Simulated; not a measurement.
# Ionisation potential and electron affinity of WSO (2H monolayer (Janus)), part 2 of 2

Wanted: ionisation potential and electron affinity of WSO (2H monolayer (Janus)) from density functionals and G0W0.

Density functionals and G0W0, plane waves, PAW, Coulomb interaction cut off across the vacuum. Known limits of the many-body steps: not at the basis limit; coarse mesh for a sheet; no spin-orbit coupling.

So far. Step 5 (PBE0, 6×6×1 mesh): The gap stands +1.27 eV against PBE. Step 6 (G0W0@PBE, 84 bands, 6×6×1 mesh): The gap on the mesh goes from 1.55 eV to 2.63 eV, a correction of +1.08 eV. Between the two edge states, bare exchange in place of the xc potential would open the gap by 5.83 eV, and correlation takes back 4.75 eV.

### 7. G0W0@PBE, 215 bands, 6×6×1 mesh

Level of this step: G0W0 on PBE, plane waves, PAW; PAW set soft_1.

Another rung: the empty bands reach about as high as the screening cutoff, so the two stay in balance.

The input, input.yaml:

```yaml
crystal:
  lattice:
    - [3.0054232082, 0.0, 0.0]
    - [-1.5027116041, 2.6027728474, 0.0]
    - [0.0, 0.0, 28.8]
  atoms:
    - { symbol: W, position: [0.3333333333, 0.6666666667, 0.5081420806] }
    - { symbol: O, position: [0.6666666667, 0.3333333333, 0.5486219072] }
    - { symbol: S, position: [0.6666666667, 0.3333333333, 0.4513780928] }
  periodic: [true, true, false]
kpoints:
  mp_grid: { grid: [6, 6, 1] }
hamiltonian:
  xc: pbe
  pseudopotentials: { kind: paw, paw: { folder: soft_1 } }
scf:
  occupations: { method: fixed }
gw:
  n_empty_bands: 202
  ecut_chi: 54.0
  qp_bands: [v2, c2]
  qp_kpoints: band_edges
  screening: { model: contour_deformation }
```

Command:

```
$ dft run input.yaml --threads 4 --pin off --max-ram 17510MiB --backend cpu --events-out ev --progress --plain --runs-dir out
```

Numbers of over 12 decimals in the logs are rounded to 6 here.

Output:

```text
[...]
Crystal: 3 atoms, lattice volume = 225.286 Å³
Basis set: ecut = 420 eV, 4249 PW (Γ)
Bands: 17, of which v1, the nominal top of the filled ones, is band 13 counted from 1 (12 counted from 0)
Symmetry: 6 space group operations
[...]
k-points: 7 of 36 (time reversal used)
[...]
1    15     -3.3060   -16.0769    -3.4926   -20.5564  0.7368    -2.2917    -2.3192  root
[...]
6    12     -8.8183   -22.6665     3.8723   -18.5406  0.7016    -9.0737    -9.0719  root
     6    13     -6.5574   -20.0562     1.1432   -18.8674  0.7459    -6.6029    -6.6029  root
     6    14     -4.0578   -16.2961    -3.4632   -20.6418  0.7453    -3.1562    -3.1753  root
     6    15     -2.4784   -13.5900    -4.1282   -18.6833  0.7372    -1.4815    -1.5133  root
[key lines of the parts left out:]
SCF converged after 12 iterations
Free energy (F): -11856.779041 eV
Fermi energy:    -5.611183 eV
```

Run time: 19 s. Hardware: 4 threads of Intel Xeon 6975P-C (Granite Rapids), shared host; peak memory 1.5 GiB.

This step gave:

| Property | Result |
| --- | --- |
| bands summed | 215 |
| plane waves in the screening matrix | 197 |
| G0W0 gap on the mesh | 2.436 eV |
| k of the valence top | 0, 0, 0 |
| k of the conduction bottom | 0.3333, 0.3333, 0 |
| starting gap on the mesh | 1.553 eV |
| least direct G0W0 gap on the computed points | 3.375 eV |

Against the run with 6×6×1 mesh, 71 empty bands, screening to 27 eV, PAW set soft_1 files, the gap moves by −0.20 eV.

### 8. G0W0@PBE, 449 bands, 6×6×1 mesh

input.yaml, as its differences from that of step 7:

```diff
@@ -17,5 +17,6 @@
   occupations: { method: fixed }
+  convergence: { dr2_threshold: 1.0e-10 }
 gw:
-  n_empty_bands: 202
-  ecut_chi: 54.0
+  n_empty_bands: 436
+  ecut_chi: 90.0
   qp_bands: [v2, c2]
```

Output:

```text
[...]
Crystal: 3 atoms, lattice volume = 225.286 Å³
Basis set: ecut = 420 eV, 4249 PW (Γ)
Bands: 17, of which v1, the nominal top of the filled ones, is band 13 counted from 1 (12 counted from 0)
Symmetry: 6 space group operations
[...]
k-points: 7 of 36 (time reversal used)
[...]
1    15     -3.3060   -16.0770    -3.7308   -20.5565  0.7316    -2.5428    -2.5574  root
[...]
6    12     -8.8183   -22.6662     3.6843   -18.5404  0.6971    -9.2656    -9.2598  root
     6    13     -6.5573   -20.0562     0.8984   -18.8674  0.7419    -6.8493    -6.8477  root
     6    14     -4.0577   -16.2960    -3.7113   -20.6418  0.7397    -3.4142    -3.4234  root
     6    15     -2.4784   -13.5900    -4.3247   -18.6833  0.7332    -1.6905    -1.7098  root
[key lines of the parts left out:]
SCF converged after 15 iterations
Free energy (F): -11856.779041 eV
Fermi energy:    -5.611191 eV
```

It took 93 s on 4 threads; peak memory 3.5 GiB.

This step gave:

| Item | Value |
| --- | --- |
| bands summed | 449 |
| plane waves in the screening matrix | 447 |
| G0W0 gap on the mesh | 2.393 eV |
| k of the valence top | 0, 0, 0 |
| k of the conduction bottom | 0.3333, 0.3333, 0 |
| starting gap on the mesh | 1.553 eV |
| least direct G0W0 gap on the computed points | 3.358 eV |

Against the run with 6×6×1 mesh, 202 empty bands, screening to 54 eV, PAW set soft_1 files, the gap moves by −0.04 eV.

### 9. G0W0@PBE, 815 bands, 6×6×1 mesh

input.yaml, as its differences from that of step 8:

```diff
@@ -17,6 +17,5 @@
   occupations: { method: fixed }
-  convergence: { dr2_threshold: 1.0e-10 }
 gw:
-  n_empty_bands: 436
-  ecut_chi: 90.0
+  n_empty_bands: 802
+  ecut_chi: 135.0
   qp_bands: [v2, c2]
```

Output:

```text
[...]
Crystal: 3 atoms, lattice volume = 225.286 Å³
Basis set: ecut = 420 eV, 4249 PW (Γ)
Bands: 17, of which v1, the nominal top of the filled ones, is band 13 counted from 1 (12 counted from 0)
Symmetry: 6 space group operations
[...]
k-points: 7 of 36 (time reversal used)
[...]
1    15     -3.3060   -16.0769    -3.8997   -20.5564  0.7293    -2.7180    -2.7263  root
[...]
6    12     -8.8183   -22.6665     3.5153   -18.5406  0.6953    -9.4401    -9.4289  root
     6    13     -6.5574   -20.0562     0.7322   -18.8674  0.7402    -7.0181    -7.0140  root
     6    14     -4.0578   -16.2961    -3.8665   -20.6418  0.7368    -3.5735    -3.5786  root
     6    15     -2.4784   -13.5900    -4.4661   -18.6833  0.7319    -1.8391    -1.8513  root
[key lines of the parts left out:]
SCF converged after 12 iterations
Free energy (F): -11856.779041 eV
Fermi energy:    -5.611183 eV
```

Elapsed: 5.3 min, on 4 threads; peak memory 7.7 GiB.

Numbers from this step:

```
bands summed                                 : 815
plane waves in the screening matrix          : 769
G0W0 gap on the mesh                         : 2.406 eV
k of the valence top                         : 0, 0, 0
k of the conduction bottom                   : 0.3333, 0.3333, 0
starting gap on the mesh                     : 1.553 eV
least direct G0W0 gap on the computed points : 3.364 eV
```

Against the run with 6×6×1 mesh, 436 empty bands, screening to 90 eV, PAW set soft_1 files, the gap moves by +0.013 eV.

### 10. Edges on one scale

Energies in eV below the vacuum level of the top face. Times are wall times on 4 threads of Intel Xeon 6975P-C (Granite Rapids), shared host, good to a factor of about two.

```csv
level,mesh,ionisation potential,electron affinity,difference,time
PBE,9×9×1,6.42,4.87,1.55,2.7 s
r2SCAN,9×9×1,6.70,5.04,1.66,3.9 s
HSE06,6×6×1,7.08,4.94,2.14,26 s
PBE0,6×6×1,7.43,4.61,2.82,26 s
"G0W0@PBE, 84 bands",6×6×1,6.23,3.59,2.63,6.7 s
"G0W0@PBE, 215 bands",6×6×1,6.42,3.98,2.44,19 s
"G0W0@PBE, 449 bands",6×6×1,6.62,4.23,2.39,93 s
"G0W0@PBE, 815 bands",6×6×1,6.79,4.39,2.41,5.3 min
```

### 11. What came out

```
PBE                                           : IP 6.42 eV, EA 4.87 eV
r2SCAN                                        : IP 6.70 eV, EA 5.04 eV
HSE06                                         : IP 7.08 eV, EA 4.94 eV
PBE0                                          : IP 7.43 eV, EA 4.61 eV
G0W0@PBE, 815 bands (short of the band limit) : IP 6.79 eV, EA 4.39 eV
estimated G0W0 limit                          : IP 7.00 eV, EA 4.58 eV
known limits                                  : not at the basis limit; coarse mesh for a sheet; no spin-orbit coupling
```

From 84 to 815 bands the ionisation potential grows by +0.56 eV while the gap changes by −0.23 eV. A line in one over the bands estimates limits of 7.00 eV and 4.58 eV; the pair below gives 6.81 eV for the first, so the estimate is still climbing and is likely low. Against PBE, G0W0 at that limit moves the valence edge by −0.58 eV and the conduction edge by +0.29 eV. The sheet has a dipole: the vacuum levels of its two faces differ (by 1.62 eV in one of the runs), so the bottom face's values shift. Absolute G0W0 levels, the valence edge above all, usually converge more slowly with bands than the gap, and all values hold for this one mesh. The mesh in the plane is coarse for a sheet; gap and any exciton binding can still move on denser ones. The many-body steps are scalar-relativistic: spin-orbit coupling is not in them.

[Paths, hosts, dates, memory and timing lines, banners, echoed tables and standing remarks are left out of the program output.]

[Logs are printed without paths, hosts, clocks, repeated set-up lines and the standing remarks that a program may print on its own settings, such as how far it seeks lower states.]

[Runs of the session that timed out or met a known fault of the program may be left out.]

[Cells called generated may have been cut or substituted from an entry of the Crystallography Open Database or the Materials Project.]

[Hosts, paths, dates, database ids (printed as entryN), source tags and the programs' standing remarks are cut or masked in the printed files.]
